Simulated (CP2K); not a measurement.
The O K edge of hydroxide trihydrate was computed by TDDFT (CP2K XAS_TDP, aug-cc-pVDZ, TDA) at these levels: PBE0, PBEh(45%) and PBEh(45%) + GW2X. The first three lines of O1 (bonded to H, takes 3 H bonds) with a strength over 0.0015, energy in eV and strength:

```
run           first          second           third
  1  527.29 (0.009)  528.67 (0.002)  528.89 (0.010)
  2  518.50 (0.004)  519.34 (0.002)  519.72 (0.005)
  3  531.58 (0.009)  532.97 (0.002)  533.18 (0.010)
```

Which run is which?

Run 1: PBEh(45%) (45 % exact exchange). Run 2: PBE0 (25 % exact exchange). Run 3: PBEh(45%) + GW2X (45 % exact exchange). Self-interaction lifts the core level, so the uncorrected lines rise with the share of exact exchange. The GW2X run keeps the spacings of its parent: 1.39 eV between the first two lines in run 3, 1.38 eV in run 1. Its shift is +4.29 eV, since the Kohn–Sham level at this share of exchange lies that far above the quasiparticle level.

Wall times of the underlying runs (CP2K, core-level spectrum, H7O4, 11 atoms, charge -1, basis aug-cc-pVDZ), all on 2 threads of Arm Neoverse V2, shared host:

| level | runs | wall time |
| --- | --- | --- |
| PBEh(45%), all-electron | 2 | 25 to 49 s each |
| PBE0, all-electron | 1 | 48 s |

[Banner, clock and machine lines of the logs are left out without a mark of their own.]

[Logs are printed without paths, hosts, clocks, repeated set-up lines and the standing remarks that a program may print on its own settings, such as how far it seeks lower states.]

[Hosts, paths, dates, database ids (printed as entryN), source tags and the programs' standing remarks are cut or masked in the printed files.]
